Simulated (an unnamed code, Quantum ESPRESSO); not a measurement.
# Ga2S2, 1 layer in a field-effect set-up, part 4 of 8

Wanted: induced charge and band edges of Ga2S2, 1 layer beside a charged plate.

Quantum ESPRESSO 7.5; plane-wave DFT, PBE, GBRV ultrasoft pseudopotentials; geometry by the unnamed code with PAW datasets.

So far. Step 3 (Self-consistent run: neutral sheet, no gate): The run needed 23 iterations to bring the estimated error under 1e-07 Ry. Step 6 (Band structure: neutral sheet, no gate): Along this path the valence top lies between K and Γ and the conduction bottom at Γ.

## (7) SCF with pw.x: charge -0.0223 e against a gate

gate = .true. adds a charged plate at zgate that balances tot_charge; a barrier (block_1 to block_2, block_height) keeps the electrons off it, and dipfield leaves the far side free of field. Negative tot_charge adds electrons. The total energies that the log prints beside a gate are not used here.

Input file g1.in:

```
&control
  prefix = 'g1'
  outdir = './out'
  pseudo_dir = './pseudo'
  calculation = 'scf'
  tprnfor = .true.
  tefield = .true.
  dipfield = .true.
  gate = .true.
/
&system
  ibrav = 0
  nat = 4
  ntyp = 2
  ecutwfc = 40
  ecutrho = 200
  occupations = 'smearing'
  smearing = 'fd'
  degauss = 0.004
  edir = 3
  emaxpos = 0.207375
  eopreg = 0.01
  eamp = 0.0
  zgate = 0.219375
  block = .true.
  block_1 = 0.143728
  block_2 = 0.295021
  block_height = 2.0
  tot_charge = -0.0223
  nbnd = 31
/
&electrons
  conv_thr = 1e-07
  mixing_beta = 0.4
  electron_maxstep = 120
  mixing_mode = 'local-TF'
  startingpot = 'file'
/
ATOMIC_SPECIES
  S   32.0600  s_pbe_v1.4.uspp.F.UPF
  Ga  69.7230  ga_pbe_v1.4.uspp.F.UPF
CELL_PARAMETERS angstrom
  3.62852698757471 0.00000000000000 0.00000000000000
  -1.81426349378735 3.14239654955712 0.00000000000000
  0.00000000000000 0.00000000000000 26.43875161040000
ATOMIC_POSITIONS crystal
  S   0.333333333333 0.666666666667 0.412287216718
  Ga  -0.000000000000 -0.000000000000 0.453264901678
  Ga  0.000000000000 -0.000000000000 0.546734842657
  S   0.333333333333 0.666666666667 0.587713038947
K_POINTS automatic
  12 12 1 0 0 0
```

Command:

```console
cp -r out/g0.save out/g1.save
OMP_NUM_THREADS=1 mpirun -n 4 pw.x -nk 4 -in g1.in > g1.out
```

Output:

```text
[banner, memory and clock lines left out]
Program PWSCF v.7.5 starts
[citation notice left out]

[...]
Message from routine setup:
[...]
bravais-lattice index     =            0
     lattice parameter (alat)  =       6.8569  a.u.
     unit-cell volume          =    2034.3651 (a.u.)^3
     number of atoms/cell      =            4
     number of atomic types    =            2
     number of electrons       =        50.02
     number of Kohn-Sham states=           31
     kinetic-energy cutoff     =      40.0000  Ry
     charge density cutoff     =     200.0000  Ry
     scf convergence threshold =      1.0E-07
     mixing beta               =       0.4000
     number of iterations used =            8  local-TF  mixing
     Exchange-correlation=  SLA  PW   PBX  PBC
                           (   1   4   3   4   0   0   0)

[...]
PseudoPot. # 1 for S  read from file:
     ./pseudo/s_pbe_v1.4.uspp.F.UPF
     Pseudo is Ultrasoft + core correction, Zval =  6.0
     Generated by new atomic code, or converted to UPF format
     Using radial grid of  907 points,  6 beta functions with:
                l(1) =   0
                l(2) =   0
                l(3) =   1
                l(4) =   1
                l(5) =   2
                l(6) =   2
     Q(r) pseudized with  8 coefficients,  rinner =    1.300   1.300   1.300
                                                       1.300   1.300

     PseudoPot. # 2 for Ga read from file:
     ./pseudo/ga_pbe_v1.4.uspp.F.UPF
     Pseudo is Ultrasoft + core correction, Zval = 19.0
     Generated by new atomic code, or converted to UPF format
     Using radial grid of  871 points,  6 beta functions with:
                l(1) =   0
                l(2) =   0
                l(3) =   1
                l(4) =   1
                l(5) =   2
                l(6) =   2
     Q(r) pseudized with  8 coefficients,  rinner =    1.250   1.250   1.250
                                                       1.250   1.250

     atomic species   valence    mass     pseudopotential
     S                 6.00    32.06000     S ( 1.00)
     Ga               19.00    69.72300     Ga( 1.00)

      6 Sym. Ops. (no inversion) found

                                    s                        frac. trans.

      isym =  1     identity

 cryst.   s( 1) = (     1          0          0      )
                  (     0          1          0      )
                  (     0          0          1      )

 cart.    s( 1) = (  1.0000000 -0.0000000  0.0000000 )
                  (  0.0000000  1.0000000  0.0000000 )
                  (  0.0000000  0.0000000  1.0000000 )

      isym =  2     120 deg rotation - cryst. axis [0,0,1]

 cryst.   s( 2) = (     0          1          0      )
                  (    -1         -1          0      )
                  (     0          0          1      )

 cart.    s( 2) = ( -0.5000000 -0.8660254  0.0000000 )
                  (  0.8660254 -0.5000000  0.0000000 )
                  (  0.0000000  0.0000000  1.0000000 )

      isym =  3     120 deg rotation - cryst. axis [0,0,-1]

 cryst.   s( 3) = (    -1         -1          0      )
                  (     1          0          0      )
                  (     0          0          1      )

 cart.    s( 3) = ( -0.5000000  0.8660254  0.0000000 )
                  ( -0.8660254 -0.5000000  0.0000000 )
                  (  0.0000000  0.0000000  1.0000000 )

      isym =  4     inv. 180 deg rotation - cart. axis [1,0,0]

 cryst.   s( 4) = (    -1          0          0      )
                  (     1          1          0      )
                  (     0          0          1      )

 cart.    s( 4) = ( -1.0000000  0.0000000  0.0000000 )
                  (  0.0000000  1.0000000  0.0000000 )
                  (  0.0000000  0.0000000  1.0000000 )

      isym =  5     inv. 180 deg rotation - cryst. axis [0,1,0]

 cryst.   s( 5) = (     1          1          0      )
                  (     0         -1          0      )
                  (     0          0          1      )

 cart.    s( 5) = (  0.5000000  0.8660254  0.0000000 )
                  (  0.8660254 -0.5000000  0.0000000 )
                  (  0.0000000  0.0000000  1.0000000 )

      isym =  6     inv. 180 deg rotation - cryst. axis [1,1,0]

 cryst.   s( 6) = (     0         -1          0      )
                  (    -1          0          0      )
                  (     0          0          1      )

 cart.    s( 6) = (  0.5000000 -0.8660254  0.0000000 )
                  ( -0.8660254 -0.5000000  0.0000000 )
                  (  0.0000000  0.0000000  1.0000000 )

[...]
number of k points=    19  Fermi-Dirac smearing, width (Ry)=  0.0040
[...]
Dense  grid:    97389 G-vectors     FFT dimensions: (  32,  32, 225)

     Smooth grid:    69495 G-vectors     FFT dimensions: (  27,  27, 216)

     Adding charged plate to compensate the charge of the system - add_gatefield
     see PRB 89, 245406 (2014), works only for 2D systems perpendicular to z
                                i.e. 3rd lattice vector is (0,0,c)

        prefactor of the potential in [Ha a.u.]:    -0.003441
               position of the gate within cell:     0.21937
         ion-gate + gate-gate contribution to the total energy:    -3.409139
                         gate-gate contribution:     0.000639

[...]
[...]
------------------
[...]
negative rho (up, down):  6.562E-04 0.000E+00

[...]
Dipole               -0.1842 Ry au,         -0.4682 Debye
[...]
total energy              =    -881.94026650 Ry
     estimated scf accuracy    <       0.00000330 Ry

     iteration # 11     ecut=    40.00 Ry     beta= 0.40
[...]
[...]
------------------
[...]
negative rho (up, down):  5.787E-04 0.000E+00

[...]
Dipole               -0.1852 Ry au,         -0.4708 Debye
[...]
total energy              =    -881.94026580 Ry
     estimated scf accuracy    <       0.00000069 Ry

     iteration # 12     ecut=    40.00 Ry     beta= 0.40
[...]
[...]
------------------
[...]
negative rho (up, down):  5.426E-04 0.000E+00

[...]
Dipole               -0.1861 Ry au,         -0.4731 Debye
[...]
total energy              =    -881.94026563 Ry
     estimated scf accuracy    <       0.00000020 Ry

     iteration # 13     ecut=    40.00 Ry     beta= 0.40
[...]
[...]
------------------
[...]
negative rho (up, down):  5.264E-04 0.000E+00

[...]
Dipole               -0.1864 Ry au,         -0.4738 Debye
[...]
End of self-consistent calculation

          k = 0.0000 0.0000 0.0000 (  8609 PWs)   bands (ev):

   -96.1536 -96.1536 -96.1175 -96.1175 -96.1103 -96.0738 -16.7410 -16.6137
   -16.6137 -16.5534 -16.5534 -16.5285 -16.5285 -16.4676 -16.3877 -16.3877
   -15.8024 -15.5045  -8.4610  -5.8062  -3.4580  -3.4580  -3.3413  -3.3413
    -2.6457  -0.1624   0.9320   2.7329   2.7329   3.2865   3.8291

     occupation numbers
     1.0000   1.0000   1.0000   1.0000   1.0000   1.0000   1.0000   1.0000
     1.0000   1.0000   1.0000   1.0000   1.0000   1.0000   1.0000   1.0000
     1.0000   1.0000   1.0000   1.0000   1.0000   1.0000   1.0000   1.0000
     1.0000   0.6149   0.0000   0.0000   0.0000   0.0000   0.0000

          k = 0.0000 0.0962 0.0000 (  8608 PWs)   bands (ev):

   -96.1537 -96.1537 -96.1175 -96.1175 -96.1102 -96.0737 -16.7456 -16.6338
   -16.6114 -16.5914 -16.5504 -16.5343 -16.5259 -16.4447 -16.3882 -16.3783
   -15.7101 -15.4265  -8.4145  -5.8060  -3.9489  -3.8076  -3.5645  -3.4377
    -2.5749   0.2372   1.3068   2.4081   2.8652   3.3585   3.7108

     occupation numbers
     1.0000   1.0000   1.0000   1.0000   1.0000   1.0000   1.0000   1.0000
     1.0000   1.0000   1.0000   1.0000   1.0000   1.0000   1.0000   1.0000
     1.0000   1.0000   1.0000   1.0000   1.0000   1.0000   1.0000   1.0000
     1.0000   0.0010   0.0000   0.0000   0.0000   0.0000   0.0000

[...]
the Fermi energy is    -0.1369 ev

!    total energy              =    -881.94026560 Ry
     estimated scf accuracy    <       0.00000005 Ry
     smearing contrib. (-TS)   =      -0.00022821 Ry
     internal energy E=F+TS    =    -881.94003739 Ry

     The total energy is F=E-TS. E is the sum of the following terms:
     one-electron contribution =   -4752.07149396 Ry
     hartree contribution      =    2376.89558542 Ry
     xc contribution           =    -113.96642635 Ry
     ewald contribution        =    1610.61122153 Ry
     electric field correction =       0.00021468 Ry
     gate field correction     =      -3.40913871 Ry

     convergence has been achieved in  13 iterations

     negative rho (up, down):  5.264E-04 0.000E+00

     Forces acting on atoms (cartesian axes, Ry/au):

     atom    1 type  1   force =    -0.00000000   -0.00000000   -0.00216435
     atom    2 type  2   force =     0.00000000    0.00000000    0.00194948
     atom    3 type  2   force =     0.00000000   -0.00000000    0.00071032
     atom    4 type  1   force =     0.00000000    0.00000000   -0.00049545
     The non-local contrib.  to forces
     atom    1 type  1   force =     0.00000000   -0.00000000    0.26727432
     atom    2 type  2   force =     0.00000000    0.00000000   -0.61263464
     atom    3 type  2   force =     0.00000000    0.00000000    0.57088065
     atom    4 type  1   force =     0.00000000   -0.00000000   -0.27859134
     The ionic contribution  to forces
     atom    1 type  1   force =     0.00000000   -0.00000000  -56.27273136
     atom    2 type  2   force =    -0.00000000    0.00000000  -97.74488684
     atom    3 type  2   force =    -0.00000000    0.00000000   97.74476418
     atom    4 type  1   force =     0.00000000   -0.00000000   56.27285402
     The local contribution  to forces
     atom    1 type  1   force =     0.00000000   -0.00000000   55.97929543
     atom    2 type  2   force =    -0.00000000    0.00000000   98.24513780
     atom    3 type  2   force =     0.00000000   -0.00000000  -98.40349730
     atom    4 type  1   force =     0.00000000   -0.00000000  -56.03450084
     The core correction contribution to forces
     atom    1 type  1   force =    -0.00000000    0.00000000   -0.01459074
     atom    2 type  2   force =     0.00000000   -0.00000000    0.00134326
     atom    3 type  2   force =     0.00000000   -0.00000000   -0.00117452
     atom    4 type  1   force =    -0.00000000    0.00000000    0.01522700
     The Hubbard contrib.    to forces
     atom    1 type  1   force =     0.00000000    0.00000000    0.00000000
     atom    2 type  2   force =     0.00000000    0.00000000    0.00000000
     atom    3 type  2   force =     0.00000000    0.00000000    0.00000000
     atom    4 type  1   force =     0.00000000    0.00000000    0.00000000
     The SCF correction term to forces
     atom    1 type  1   force =    -0.00000000   -0.00000000   -0.00027779
     atom    2 type  2   force =     0.00000004    0.00000001   -0.00004921
     atom    3 type  2   force =     0.00000000    0.00000004    0.00114269
     atom    4 type  1   force =    -0.00000000    0.00000000    0.00013765

     Gate contribution to forces:
     atom    1 type  1   force =     0.00000000   -0.00000000    0.02536118
     atom    2 type  2   force =     0.00000000   -0.00000000    0.06959381
     atom    3 type  2   force =     0.00000000   -0.00000000    0.04514930
     atom    4 type  1   force =     0.00000000   -0.00000000    0.01087345

     Total force =     0.003039     Total SCF correction =     0.001185
     SCF correction compared to forces is large: reduce conv_thr to get better values

[...]
```

This step gave:

```
Fermi energy : -0.1369 eV
```

The run needed 13 iterations to bring the estimated error under 1e-07 Ry.

## (8) Density by pp.x

Input file g1.rho.in:

```
&inputpp
  prefix = 'g1'
  outdir = './out'
  filplot = 'g1.rho.dat'
  plot_num = 0
/
```

Command:

```console
OMP_NUM_THREADS=1 mpirun -n 4 pp.x -in g1.rho.in > g1.rho.out
```

Read from the output:

* electrons by integration: 50.02 e

The density integrates to 50.022 electrons, as the 50.02 of the input ask.

## (9) Potential by pp.x

The potential should show the barrier, the kink at the plate, the step of the dipole correction and a flat far side.

Input file g1.pot.in:

```
&inputpp
  prefix = 'g1'
  outdir = './out'
  filplot = 'g1.pot.dat'
  plot_num = 11
/
```

Command:

```console
OMP_NUM_THREADS=1 mpirun -n 4 pp.x -in g1.pot.in > g1.pot.out
```

Output:

```text
[banner, memory and clock lines left out]
Program POST-PROC v.7.5 starts
[citation notice left out]

[...]
./out/g1.save/

[...]
negative rho (up, down):  5.264E-04 0.000E+00

     Adding external electric field

     Computed dipole along edir(3) :
        Dipole               -0.1864 Ry au,         -0.4738 Debye
        Dipole field         -0.0012 Ry au,

        Potential amp.        0.1139 Ry
        Total length         49.4624 bohr

     Calling punch_plot, plot_num =  11

     Adding external electric field

     Computed dipole along edir(3) :
        Dipole               -0.1864 Ry au,         -0.4738 Debye
        Dipole field         -0.0012 Ry au,

        Potential amp.        0.1139 Ry
        Total length         49.4624 bohr

     Writing data to file  g1.pot.dat
     Message from routine chdens:
     namelist plot not found or invalid, exiting
```

Electrostatic potential energy of an electron, with the sawtooth; zero at the Fermi level. The potential energy, planar mean by z:

z (Å), potential energy, planar mean (eV) and a bar from the least value:
```
      0.0        3.9 ###########
      0.5        3.9 ###########
      1.0        3.9 ###########
      1.5        3.9 ###########
      2.0        3.9 ###########
      2.5        3.9 ###########
      3.0        3.9 ###########
      3.5        3.9 ###########
      4.0       24.3 #########################
      4.5       31.1 ##############################
      5.0       31.1 ##############################
      5.5       30.9 ##############################
      6.0       29.6 #############################
      6.5       29.8 #############################
      7.0       29.9 #############################
      7.5       30.1 #############################
      8.0        3.1 ###########
      8.5        3.2 ###########
      9.0        3.3 ###########
      9.5        3.1 ###########
     10.0        1.2 #########
     10.5       -6.6 ####
     11.0      -12.6 
     11.5      -10.6 #
     12.0      -10.5 #
     12.5       -5.4 #####
     13.0        0.0 #########
     13.5       -0.3 ########
     14.0       -6.3 ####
     14.5      -10.6 #
     15.0      -10.7 #
     15.5      -12.5 
     16.0       -5.2 #####
     16.5        1.8 ##########
     17.0        3.4 ###########
     17.5        3.8 ###########
     18.0        3.9 ###########
     18.5        3.9 ###########
     19.0        3.9 ###########
     19.5        3.9 ###########
     20.0        3.9 ###########
     20.5        3.9 ###########
     21.0        3.9 ###########
     21.5        3.9 ###########
     22.0        3.9 ###########
     22.5        3.9 ###########
     23.0        3.9 ###########
     23.5        3.9 ###########
     24.0        3.9 ###########
     24.5        3.9 ###########
     25.0        3.9 ###########
     25.5        3.9 ###########
     26.0        3.9 ###########
```

(Continued in part 5 of 8.)

[Logs are printed without paths, hosts, clocks, repeated set-up lines and the standing remarks that a program may print on its own settings, such as how far it seeks lower states.]

[Hosts, paths, dates, database ids (printed as entryN), source tags and the programs' standing remarks are cut or masked in the printed files.]

[Maps of the electrostatic potential energy from the unnamed code leave out the sawtooth potential of an applied field or a dipole correction, so their vacuum need not be flat; planar profiles and work functions include it.]
